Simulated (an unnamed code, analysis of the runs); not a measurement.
# Scatterers in a linear Os chain, part 4 of 5

Aim: how strongly do single defects scatter electrons in this chain?

unnamed code; DFT PBE, plane waves, PAW; relaxation of a chain's period (the session's first sound run).

So far, transmission at the energy nearest the Fermi level, one spin: step 5 (the open system, 13 atoms, defect H placed at the side …) 0.732.

**8. The open system, 12 atoms, defect one Os replaced by Al**

This step: DFT PBE, plane waves, PAW; transmission of a junction in a chain (unnamed code).

The transmission is computed for this geometry in the same way.

input.yaml reads:

```yaml
crystal:
  lattice:
    - [7.5, 0.0, 0.0]
    - [0.0, 7.5, 0.0]
    - [0.0, 0.0, 26.5041297762]
  atoms:
    - { symbol: Os, position: [0.5, 0.5, 0.0] }
    - { symbol: Os, position: [0.5, 0.5, 0.084635017] }
    - { symbol: Os, position: [0.5, 0.5, 0.169270035] }
    - { symbol: Os, position: [0.5, 0.5, 0.253905052] }
    - { symbol: Os, position: [0.5, 0.5, 0.3338972227] }
    - { symbol: Os, position: [0.5, 0.5, 0.4146006295] }
    - { symbol: Al, position: [0.5, 0.5, 0.5] }
    - { symbol: Os, position: [0.5, 0.5, 0.5853993705] }
    - { symbol: Os, position: [0.5, 0.5, 0.6661027773] }
    - { symbol: Os, position: [0.5, 0.5, 0.746094948] }
    - { symbol: Os, position: [0.5, 0.5, 0.830729965] }
    - { symbol: Os, position: [0.5, 0.5, 0.915364983] }
kpoints:
  mp_grid: { grid: [1, 1, 5] }
scf:
  occupations: { method: fermi_dirac, width: 0.05 }
hamiltonian:
  xc: pbe
output:
  transmission:
    e_range: [-2, 2]
    de: 0.035
    kmesh: [1, 1]
    reduced_basis: true
    leads: [[11, 0]]
  dos: { projected: true, e_range: [-4, 3] }
  write_potential: true
  write_density: true
  volumetric_format: npy
```

The run is started by

```bash
$ dft run input.yaml --threads 4 --pin off --max-ram 8192MiB --backend cpu --events-out ev --progress --plain --runs-dir out
```

Numbers of over 12 decimals in the logs are rounded to 6 here.

Log:

```text
[...]
Crystal: 12 atoms, lattice volume = 1490.857 Å³
Basis set: ecut = 420 eV, 29217 PW (Γ)
Bands: 108, of which v1, the nominal top of the filled ones, is band 90 counted from 1 (89 counted from 0)
Symmetry: 16 space group operations
[...]
k-points: 3 of 5
[...]
SCF iter   1: F=—  HF=-125710.669497 eV  |F-HF|=—  |Δ(HF+E_count)|=         —  Δρ=1.83e-2  dr2=1.22e1  ethr=1.77e-3  ⟨swp⟩=7.0  Hψ=1278  notcnv=0
[...]
SCF iter  13: F=-125709.975169 eV  HF=-125709.975169 eV  |F-HF|=6.79e-8  |Δ(HF+E_count)|=   3.62e-9  Δρ=1.05e-6  dr2=7.52e-8  ethr=5.59e-11  ⟨swp⟩=6.3  Hψ=556  notcnv=0
SCF 1 converged in 13 iterations: F = -125709.975169 eV  dr2 = 7.52e-8
[...]
transmission: 33 of 198 steps passed
transmission: 66 of 198 steps passed
[...]
transmission: 198 of 198 steps passed
[...]
SCF converged after 13 iterations
Free energy (F): -125709.975169 eV
[...]
Internal energy: -125709.709205 eV  (E = F + TS)
E sigma→0 (E₀):  -125709.842187 eV
Entropy (-TS):   -0.265964 eV (-22.164 meV/atom)
Fermi energy:    -1.847476 eV
[...]
--- Band table (eV) ---
  k-point 0: bands = [... 86 lower, -2.1130, -2.1130, -1.8989, -1.8954, -1.7119, -1.7078, -1.7042, -1.5064, ... 14 higher]
  k-point 1: bands = [... 86 lower, -2.0219, -2.0219, -1.9045, -1.9006, -1.7334, -1.7028, -1.6996, -1.5094, ... 14 higher]
  k-point 2: bands = [... 86 lower, -1.9135, -1.9089, -1.8594, -1.8594, -1.8544, -1.6949, -1.6923, -1.5144, ... 14 higher]
--- Transmission ---
  basis      : 497 plane waves across, 33 finite elements along
  points     : 1, standing for a mesh of 1 x 1
[...]
filled         : 10.9 meV under the level at which it is neutral
    channels       : 6.000000e0 a spin
[...]
junction   : crystal 0 to crystal 0, 0.42 to 24.68 Å
    transmission   : 1.479176e0 a spin
[...]
conductance    : 2.0410e14 S/m² at 300 K (2.0414e14 on every other energy)
[...]
resistance     : 3.6897e-3 Ω µm² beyond half of each lead's own
```

It took 36 s on 4 threads of Intel Xeon Platinum 8488C (Sapphire Rapids), shared host; peak memory 2.4 GiB; 2.2 min of CPU time.

Numbers from this step:

```yaml
energy_at_zero_smearing: -125709.8422 eV
transmission_at_the_energy_nearest_the_fermi_level_one_spin: 1.479
step_of_the_lead_s_hamiltonian: 30.7 meV
conductance_of_the_junction: 1.482 G₀
```

Transmission, one spin against energy, zero at the Fermi level:

```csv
energy (eV),"transmission, one spin"
-2.00,1.09
-1.90,1.11
-1.79,1.12
-1.69,1.13
-1.58,1.14
-1.48,1.15
-1.37,1.16
-1.23,1.17
-1.12,1.18
-1.02,1.19
-0.92,1.20
-0.81,1.22
-0.70,1.24
-0.60,1.26
-0.49,1.29
-0.39,1.32
-0.28,1.35
-0.18,1.39
-0.07,1.44
-0.01,1.48
0.07,1.52
0.17,1.57
0.28,1.63
0.38,1.71
0.48,1.79
0.59,1.90
0.69,2.02
0.80,2.15
0.91,2.29
1.01,2.42
1.11,2.54
1.22,2.63
1.36,2.68
1.47,2.60
1.57,2.84
1.60,2.84
1.68,2.83
1.78,2.80
1.89,2.76
1.99,2.73
```

The open channels of the lead, one spin by energy, zero at the Fermi level:

```csv
energy (eV),"open channels of the lead, one spin"
-2.00,4
-1.90,4
-1.79,4
-1.69,4
-1.58,4
-1.48,6
-1.37,6
-1.23,6
-1.12,6
-1.02,6
-0.92,6
-0.81,6
-0.70,6
-0.60,6
-0.49,6
-0.39,6
-0.28,6
-0.18,6
-0.07,6
-0.01,6
0.07,6
0.17,6
0.28,6
0.38,6
0.48,4
0.59,4
0.69,4
0.80,4
0.91,4
1.01,4
1.11,4
1.22,4
1.36,4
1.47,4
1.57,3
1.68,3
1.78,3
1.89,3
1.99,3
```

Projected DOS an atom over height of the atomic layer and energy from the Fermi level. Layers: Os Os Os Os Os Os Al Os Os Os Os Os (hydrogen named only where alone); broadened by a Gaussian of 0.15 eV, since few k-points sample the long cell.

Ten even steps from '_' (0.06 states/eV) to '@' (5.12 states/eV), each cell a mean:
```
....::::::..--..::::::..
__........__::__........
::..__..::..::..::..__..
==--::----..::..----::--
====++++====..====++++==
--++++::++##__##++::++++
--++**..--##..##--..**++
++::==--..**..**..--==::
----::++__==__==__++::--
++--++++..++__++..++++--
****##--::++..++::--##**
##**==::--::__::--::==**
::==--**@@==__==@@**--==
..==::****==__==****::==
::--........__........--
::..::::::..__..::::::..
--__----::--__--::----__
..__....__..__..__....__
__....______________....
__::--__....__....__--::
________________________
________________________
```
Columns: height of the atomic layer (Å) from 0 to 24.3; rows upwards: energy from the Fermi level (eV) from -3.98 to 1.47.

The conductance is 1.48 G₀, with 6 channels a spin open in the lead. The lead's Hamiltonian steps by 30.7 meV, which the program calls too much for a lead.

**9. Conductance and thermopower from T(E), 12 atoms**

This step: Landauer integrals over the computed T(E), interpolated linearly between its energies (analysis of the runs above).

This step gave:

```
conductance at 300 K, interpolated from T(E) : 1.482 G₀
thermopower at 300 K                         : -2.560 μV/K
Lorenz number over L0                        : 0.9992
```

T(E) held rigid; rough near sharp steps of T(E). The conductance at 300 K by shift of the leads' level:

shift of the leads' level (eV), conductance at 300 K (G₀) and a bar from the least value:
```
    -1.65       1.13 
    -1.55       1.14 
    -1.45       1.15 
    -1.40       1.16 
    -1.30       1.17 #
    -1.20       1.18 #
    -1.10       1.18 #
    -1.05       1.19 #
    -0.95       1.20 #
    -0.85       1.21 #
    -0.75       1.23 ##
    -0.65       1.25 ##
    -0.60       1.26 ##
    -0.50       1.29 ###
    -0.40       1.31 ###
    -0.30       1.35 ####
    -0.20       1.38 ####
    -0.15       1.41 #####
    -0.05       1.46 ######
     0.05       1.51 #######
     0.15       1.56 ########
     0.20       1.59 ########
     0.30       1.65 #########
     0.40       1.73 ###########
     0.50       1.81 ############
     0.60       1.91 ##############
     0.65       1.97 ###############
     0.75       2.09 #################
     0.85       2.21 ###################
     0.95       2.34 #####################
     1.05       2.47 ########################
     1.10       2.52 #########################
     1.20       2.61 ##########################
     1.30       2.67 ###########################
     1.40       2.66 ###########################
     1.45       2.67 ###########################
     1.55       2.81 ##############################
     1.65       2.83 ##############################
```

T(E) held rigid; rough near sharp steps of T(E). Table of thermopower at 300 K by shift of the leads' level:

```csv
shift of the leads' level (eV),thermopower at 300 K (μV/K)
-1.65,-0.639
-1.55,-0.609
-1.40,-0.595
-1.30,-0.579
-1.20,-0.563
-1.10,-0.582
-0.95,-0.747
-0.85,-0.928
-0.75,-1.09
-0.65,-1.22
-0.50,-1.46
-0.40,-1.68
-0.30,-1.94
-0.15,-2.40
-0.05,-2.58
0.05,-2.50
0.15,-2.51
0.30,-3.23
0.40,-3.34
0.50,-3.65
0.65,-4.28
0.75,-4.37
0.85,-4.29
0.95,-3.99
1.10,-3.06
1.20,-2.06
1.30,-0.683
1.40,0.116
1.55,-2.19
1.65,0.170
```

The two levels move by half the bias each and T(E) is held rigid. Current from the zero-bias T(E) against bias:

```csv
bias (V),current from the zero-bias T(E) (μA)
0.000,0
0.100,11.5
0.200,23.0
0.300,34.4
0.400,45.9
0.500,57.5
0.600,69.0
0.700,80.7
0.800,92.4
0.900,104
1.000,116
1.100,128
1.200,140
1.300,153
1.400,165
1.500,178
1.600,191
1.700,204
1.800,218
1.900,231
2.000,245
```

The thermopower is -2.56 μV/K. The Lorenz ratio is 1.00, where the Wiedemann-Franz law gives 1. Moving the level by up to 0.1 eV either way gives -2.6 to -2.5 μV/K.

**10. Relaxing the junction, 14 atoms, spin collinear, defect CO set into the chain**

This step: DFT PBE, plane waves, PAW; relaxation of a junction in a chain, ends held (unnamed code).

System of this step: linear Os chain, CO set into the chain. The cell holds 14 atoms: 12 Os, 1 C and 1 O. Cell: a = 7.500 Å, b = 7.500 Å, c = 29.625 Å, α = 90.0°, β = 90.0°, γ = 90.0°. Regions: held atoms, 7 atoms (7 Os); free atoms, 7 atoms (5 Os, 1 C and 1 O). Vacuum lies along a and b. The structure's axis is c.

7 atoms at the defect are free to relax, while 7 stay where the perfect chain has them, so that the ends still repeat as a lead.

input.yaml reads:

```yaml
crystal:
  lattice:
    - [7.5, 0.0, 0.0]
    - [0.0, 7.5, 0.0]
    - [0.0, 0.0, 29.6247297762]
  atoms:
    - { symbol: Os, position: [0.5, 0.5, 0.0] }
    - { symbol: Os, position: [0.5, 0.5, 0.075719762] }
    - { symbol: Os, position: [0.5, 0.5, 0.151439524] }
    - { symbol: Os, position: [0.5, 0.5, 0.227159285] }
    - { symbol: Os, position: [0.5, 0.5, 0.302879047] }
    - { symbol: Os, position: [0.5, 0.5, 0.378598809] }
    - { symbol: Os, position: [0.5, 0.5, 0.454318571] }
    - { symbol: Os, position: [0.5, 0.5, 0.621401191] }
    - { symbol: Os, position: [0.5, 0.5, 0.697120953] }
    - { symbol: Os, position: [0.5, 0.5, 0.772840715] }
    - { symbol: Os, position: [0.5, 0.5, 0.848560476] }
    - { symbol: Os, position: [0.5, 0.5, 0.924280238] }
    - { symbol: C, position: [0.5, 0.5, 0.524867737] }
    - { symbol: O, position: [0.5, 0.5, 0.568749994], spin: 0.3 }
magnetization:
  spin_polarized: true
kpoints:
  mp_grid: { grid: [1, 1, 3] }
scf:
  occupations: { method: fermi_dirac, width: 0.05 }
hamiltonian:
  xc: pbe
relax:
  constraints: [{ sites: [0, 1, 2, 3, 9, 10, 11] }]
  f_tol: 0.03
  max_steps: 40
```

Log:

```text
[...]
Crystal: 14 atoms, lattice volume = 1666.391 Å³
Basis set: ecut = 420 eV, 32611 PW (Γ), exchange–correlation on 108×108×400 points (8 copies of the dense FFT grid, shifted against one another)
Bands: 122, of which v1, the nominal top of the filled ones, is band 101 counted from 1 (100 counted from 0)
Symmetry: 8 space group operations
[...]
k-points: 2 of 3 (time reversal used)
[...]
Starting moments: Σ|m| = 0.3 μB on 1 of 14 sites
[...]
SCF iter   1: F=—  HF=-137365.865482 eV  |F-HF|=—  |Δ(HF+E_count)|=         —  Δρ=9.75e-3 (↑9.35e-3 ↓9.75e-3)  dr2=1.25e1  dr2_m=4.76e-2  M=0.087 μB ∫|m|=0.101 μB  β_m=0.30  ethr=3.10e-3  ⟨swp⟩=6.0  Hψ=1803  notcnv=0
[...]
SCF iter  30: F=-137368.167000 eV  HF=-137368.167005 eV  |F-HF|=4.93e-6  |Δ(HF+E_count)|=   8.41e-6  Δρ=1.15e-5 (↑1.10e-5 ↓1.15e-5)  dr2=6.99e-6  dr2_m=1.31e-6  M=2.791 μB ∫|m|=14.138 μB  ethr=6.47e-9  ⟨swp⟩=2.0  Hψ=1720  notcnv=0
at 2 of the mixer's solves, the last at iteration 12, it left a direction of its history that read negative out of its fit and stepped the other way along it
SCF 1 converged in 30 iterations: F = -137368.167000 eV  dr2 = 6.99e-6
[...]
relax step   1: F+E_penalty+E_count = -137368.16699986 eV  Δ(F+E_penalty+E_count) = +0.000e0 eV  max|allowed force component| = 2.110e1 eV/Å  Δτ_max = 0.0000 Å  (30 SCF iters, dr2 threshold 2.25e-5 eV, accepted)
[...]
Starting moments: Σ|m| = 0.3 μB on 1 of 14 sites; this step starts from the density that it was given
[...]
SCF iter  20: F=-137370.933278 eV  HF=-137370.933300 eV  |F-HF|=2.20e-5  |Δ(HF+E_count)|=   2.35e-6  Δρ=1.62e-5 (↑1.62e-5 ↓1.21e-5)  dr2=2.54e-5  dr2_m=1.02e-6  M=3.046 μB ∫|m|=14.384 μB  ethr=1.42e-8  ⟨swp⟩=1.5  Hψ=1188  notcnv=0
SCF 2 converged in 20 iterations: F = -137370.933278 eV  dr2 = 2.54e-5
[...]
relax step   2: F+E_penalty+E_count = -137370.93327792 eV  Δ(F+E_penalty+E_count) = -2.766e0 eV  max|allowed force component| = 7.982e0 eV/Å  Δτ_max = 0.1981 Å  (20 SCF iters, dr2 threshold 1.00e-4 eV, accepted)
SCF iter   1: F=—  HF=-137371.565576 eV  |F-HF|=—  |Δ(HF+E_count)|=         —  Δρ=2.50e-3 (↑2.49e-3 ↓2.50e-3)  dr2=3.75e-1  dr2_m=3.31e-2  M=3.371 μB ∫|m|=14.501 μB  β_m=0.30  ethr=9.50e-4  ⟨swp⟩=4.0  Hψ=1200  notcnv=0  defer=4
[...]
SCF iter  16: F=-137371.617641 eV  HF=-137371.617696 eV  |F-HF|=5.49e-5  |Δ(HF+E_count)|=   1.42e-6  Δρ=1.60e-5 (↑1.60e-5 ↓1.41e-5)  dr2=5.96e-5  dr2_m=8.27e-7  M=3.519 μB ∫|m|=14.558 μB  ethr=4.05e-8  ⟨swp⟩=2.0  Hψ=1189  notcnv=0
SCF 3 converged in 16 iterations: F = -137371.617641 eV  dr2 = 5.96e-5
[...]
relax step   3: F+E_penalty+E_count = -137371.61764145 eV  Δ(F+E_penalty+E_count) = -6.844e-1 eV  max|allowed force component| = 2.475e0 eV/Å  Δτ_max = 0.0705 Å  (16 SCF iters, dr2 threshold 1.00e-4 eV, accepted)
[...]
relax step   4: F+E_penalty+E_count = -137371.79776068 eV  Δ(F+E_penalty+E_count) = -1.801e-1 eV  max|allowed force component| = 1.759e0 eV/Å  Δτ_max = 0.2000 Å  (25 SCF iters, dr2 threshold 1.00e-4 eV, accepted)
[...]
relax step   5: F+E_penalty+E_count = -137371.79063511 eV  Δ(F+E_penalty+E_count) = +7.126e-3 eV  max|allowed force component| = 1.369e0 eV/Å  Δτ_max = 0.0940 Å  (9 SCF iters, dr2 threshold 1.00e-4 eV, rejected (line search))
[...]
relax step   6: F+E_penalty+E_count = -137371.87377894 eV  Δ(F+E_penalty+E_count) = -7.602e-2 eV  max|allowed force component| = 1.983e-1 eV/Å  Δτ_max = 0.0470 Å  (21 SCF iters, accepted)
[...]
relax step   7: F+E_penalty+E_count = -137371.87991200 eV  Δ(F+E_penalty+E_count) = -6.133e-3 eV  max|allowed force component| = 1.293e-1 eV/Å  Δτ_max = 0.0250 Å  (16 SCF iters, dr2 threshold 2.46e-6 eV, accepted)
[...]
relax step   8: F+E_penalty+E_count = -137371.88025257 eV  Δ(F+E_penalty+E_count) = -3.406e-4 eV  max|allowed force component| = 9.978e-2 eV/Å  Δτ_max = 0.0031 Å  (11 SCF iters, dr2 threshold 1.05e-6 eV, accepted)
[...]
relax step   9: F+E_penalty+E_count = -137371.88033074 eV  Δ(F+E_penalty+E_count) = -7.817e-5 eV  max|allowed force component| = 5.202e-2 eV/Å  Δτ_max = 0.0008 Å  (4 SCF iters, dr2 threshold 4.24e-6 eV, accepted)
SCF iter   1: F=—  HF=-137371.882388 eV  |F-HF|=—  |Δ(HF+E_count)|=         —  Δρ=4.39e-5 (↑4.39e-5 ↓3.90e-5)  dr2=1.22e-4  dr2_m=1.32e-5  M=3.716 μB ∫|m|=16.770 μB  β_m=0.65  ethr=7.30e-7  ⟨swp⟩=2.0  Hψ=772  notcnv=0  defer=3
[...]
SCF iter  10: F=-137371.880371 eV  HF=-137371.880371 eV  |F-HF|=3.52e-8  |Δ(HF+E_count)|=   8.61e-9  Δρ=8.52e-7 (↑8.52e-7 ↓6.60e-7)  dr2=4.31e-8  dr2_m=4.27e-9  M=3.716 μB ∫|m|=16.773 μB  ethr=1.14e-11  ⟨swp⟩=2.0  Hψ=1409  notcnv=0
SCF 10 converged in 10 iterations: F = -137371.880371 eV  dr2 = 4.31e-8
relax step  10: F+E_penalty+E_count = -137371.88037067 eV  Δ(F+E_penalty+E_count) = -3.993e-5 eV  max|allowed force component| = 6.589e-3 eV/Å  Δτ_max = 0.0015 Å  (10 SCF iters, accepted)
an SCF from ferrimagnetic starting moments (-1.37, 0.87, 1.03, -1.38, 0.60, 1.35, 1.33, 1.61, 0.57, -1.34, 1.11, 0.83, 0.00, 0.30 Bohr magnetons, atom by atom) was not made, so that it is not known whether that order lies lower: the deck asks for what bars it, or types moments that do (magnetization.spin_polarized, in the input reference, names some of the keys), or the run goes by scf.lower_state_search: light, the default, which as a rule tries one only behind a close that has lost an order of both signs, or on which an open d or half-filled 4f shell of a PAW file has lost a moment that was set nearer to Hund's than to what is left; [rest of the remark cut]
SCF converged after 10 iterations
Magnetization: 3.7162 μB (102.8581 up, 99.1419 down)
Absolute magnetization: 16.7732 μB (∫|ρ↑−ρ↓|, with the PAW one-centre terms)
[...]
Per-site moments (μB) at R_I (Å): [(-1.023618, 0.925311), (0.655262, 0.925311), (0.776548, 0.925311), (-1.021923, 0.921315), (0.435486, 0.887172), (0.956566, 0.887172), (-0.651031, 0.741528), (1.036720, 0.835394), (0.418281, 0.885151), (-0.985571, 0.914934), (0.836403, 0.925311), (0.632537, 0.925311), (0.048962, 0.497060), (0.026267, 0.497060)]
Free energy (F): -137371.880371 eV
[...]
Internal energy: -137371.704544 eV  (E = F + TS)
E sigma→0 (E₀):  -137371.792458 eV
Entropy (-TS):   -0.175826 eV (-12.559 meV/atom)
Fermi energy:    -1.779257 eV
[...]
--- Forces (eV/Å), atoms counted from 1 ---
  atom   1  Os    -0.00000000     0.00000000    -0.33275795
  atom   2  Os     0.00000000     0.00000000     1.39430897
  atom   3  Os    -0.00000000     0.00000000    -1.94245194
  atom   4  Os     0.00000000     0.00000000     0.58597731
  atom   5  Os    -0.00000000     0.00000000    -0.00658944
  atom   6  Os    -0.00000000     0.00000000     0.00565638
  atom   7  Os     0.00000000     0.00000000     0.00448908
  atom   8  Os    -0.00000000     0.00000000    -0.00280169
  atom   9  Os     0.00000000     0.00000000    -0.00288791
  atom  10  Os    -0.00000000     0.00000000    -0.80213766
  atom  11  Os     0.00000000     0.00000000     2.01368954
  atom  12  Os     0.00000000     0.00000000    -0.91177132
  atom  13  C      0.00000000     0.00000000    -0.00191262
  atom  14  O      0.00000000     0.00000000    -0.00068745
  max |Σ_I F_I| component: 1.23e-4 eV/Å
--- Relaxed structure (10 steps of the walk, 9 accepted, 0 SCFs on fresh bases) ---
  F+E_penalty+E_count = -137371.88037067 eV   max|allowed force component| = 6.589e-3 eV/Å
  atoms:
    - { symbol: Os, position: [0.5, 0.5, 0.0] }
    - { symbol: Os, position: [0.5, 0.5, 0.075720] }
    - { symbol: Os, position: [0.5, 0.5, 0.151440] }
    - { symbol: Os, position: [0.5, 0.5, 0.227159] }
    - { symbol: Os, position: [0.5, 0.5, 0.302552] }
    - { symbol: Os, position: [0.5, 0.5, 0.375151] }
    - { symbol: Os, position: [0.5, 0.5, 0.455819] }
    - { symbol: Os, position: [0.5, 0.5, 0.625537] }
    - { symbol: Os, position: [0.5, 0.5, 0.697970] }
    - { symbol: Os, position: [0.5, 0.5, 0.772840715] }
    - { symbol: Os, position: [0.5, 0.5, 0.848560] }
    - { symbol: Os, position: [0.5, 0.5, 0.924280] }
    - { symbol: C, position: [0.5, 0.5, 0.516500] }
    - { symbol: O, position: [0.5, 0.5, 0.557175] }
```

Elapsed: 4.6 min, on 4 threads; peak memory 3.4 GiB.

Relaxation path:

```csv
step,energy less that of the first step (eV),largest force component (eV/Å)
1,0.0000,21.1006
2,-2.7663,7.9823
3,-3.4506,2.4747
4,-3.6308,1.7589
5,-3.6236,1.3687
6,-3.7068,0.1983
7,-3.7129,0.1293
8,-3.7133,0.0998
9,-3.7133,0.0520
10,-3.7134,0.0066
```

Relaxation step 5 was tried and not accepted.

Forces are held to the 8 operations that the run works with; a distortion that breaks them can't arise in this run.

The atoms that moved most (Å):

```csv
atom,dx,dy,dz,length
O14,0.000,0.000,-0.343,0.343
C13,0.000,0.000,-0.248,0.248
Os8,0.000,0.000,0.123,0.123
Os6,0.000,0.000,-0.102,0.102
Os7,0.000,0.000,0.044,0.044
Os9,0.000,0.000,0.025,0.025
Os5,0.000,0.000,-0.010,0.010
```

Numbers from this step:

```
energy at zero smearing : -137371.7925 eV
total moment            : 3.716 μB
absolute moment         : 16.77 μB
```

Site moment by atom:

```csv
atom,site moment (μB)
Os1,-1.02
Os2,0.66
Os3,0.78
Os4,-1.02
Os5,0.44
Os6,0.96
Os7,-0.65
Os8,1.04
Os9,0.42
Os10,-0.99
Os11,0.84
Os12,0.63
C13,0.05
O14,0.03
```

The largest force component on a free atom ends at 0.007 eV/Å, under the limit of 0.03. C ends nearest to O at 1.20 Å and Os at 1.80 Å.

(Continued in part 5 of 5.)

[Logs are printed without paths, hosts, clocks, repeated set-up lines and the standing remarks that a program may print on its own settings, such as how far it seeks lower states.]

[Hosts, paths, dates, database ids (printed as entryN), source tags and the programs' standing remarks are cut or masked in the printed files.]
